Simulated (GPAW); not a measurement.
PbSe (honeycomb monolayer), treated twice.

The cell holds 2 atoms: 1 Pb and 1 Se. Cell: a = 4.077 Å, b = 4.077 Å, c = 11.400 Å, α = 90.0°, β = 90.0°, γ = 120.0°. Vacuum lies along c.

```xyz
2
Lattice="4.0769 0.0000 0.0000 -2.0384 3.5307 0.0000 0.0000 0.0000 11.4000" Properties=species:S:1:pos:R:3
Pb    0.0000    2.3538    4.9230
Se    2.0384    1.1769    6.4770
```

The structure was relaxed with PBE. The runs that relaxed it are not among those shown. Spin-orbit coupling is left out unless a run names it.

The first (GPAW, one-shot HSE06 on PBE, PAW, 6×6×1 mesh, static) moved the gap on the mesh from 1.97 eV to 2.63 eV.

Q: What gap does the second give (GPAW, G0W0 on PBE, extrapolated in the cutoff, PAW, 6×6×1 mesh, screening to 80 eV, full frequency, Hilbert transform)?

3.36 eV, that is +0.73 eV from the first. The hybrid holds a fixed share of exchange, while G0W0 computes the screening of this system.

These stock PAW sets were not made for GW; the filled d or f shell of Se lies in the frozen core, which bears on start and correction.

In the G0W0, extrapolated in the cutoff run levels were corrected at 2 k points alone, so a gap called «on the mesh» is the least over those, and an edge elsewhere would be missed.

Measured cost of this study's runs, whether or not they are used above (GPAW, PbSe, 2 atoms, cutoff 450 eV), all on 4 MPI ranks of Arm Neoverse V1, shared host:

| run | level | k-mesh | bands | screening cutoff | frequencies | wall time |
| --- | --- | --- | --- | --- | --- | --- |
| SCF | PBE | 9×9×1 | – | – | – | 5.9 s |
| states at fixed density | PBE | 6×6×1 | 276 | – | – | 84 s |
| hybrid levels | HSE06 on PBE | 6×6×1 | – | – | – | 3.6 s |
| G0W0 | PBE | 6×6×1 | – | 80 eV | full frequency | 3.5 min |

Each time is that of one step. Some steps read the files of earlier runs, which need not all be listed here.

[Paths, hosts, dates, memory and timing lines, banners, echoed tables and standing remarks are left out of the program output.]

[Logs are printed without paths, hosts, clocks, repeated set-up lines and the standing remarks that a program may print on its own settings, such as how far it seeks lower states.]

[Runs of the session that timed out or met a known fault of the program may be left out.]

[Hosts, paths, dates, database ids (printed as entryN), source tags and the programs' standing remarks are cut or masked in the printed files.]
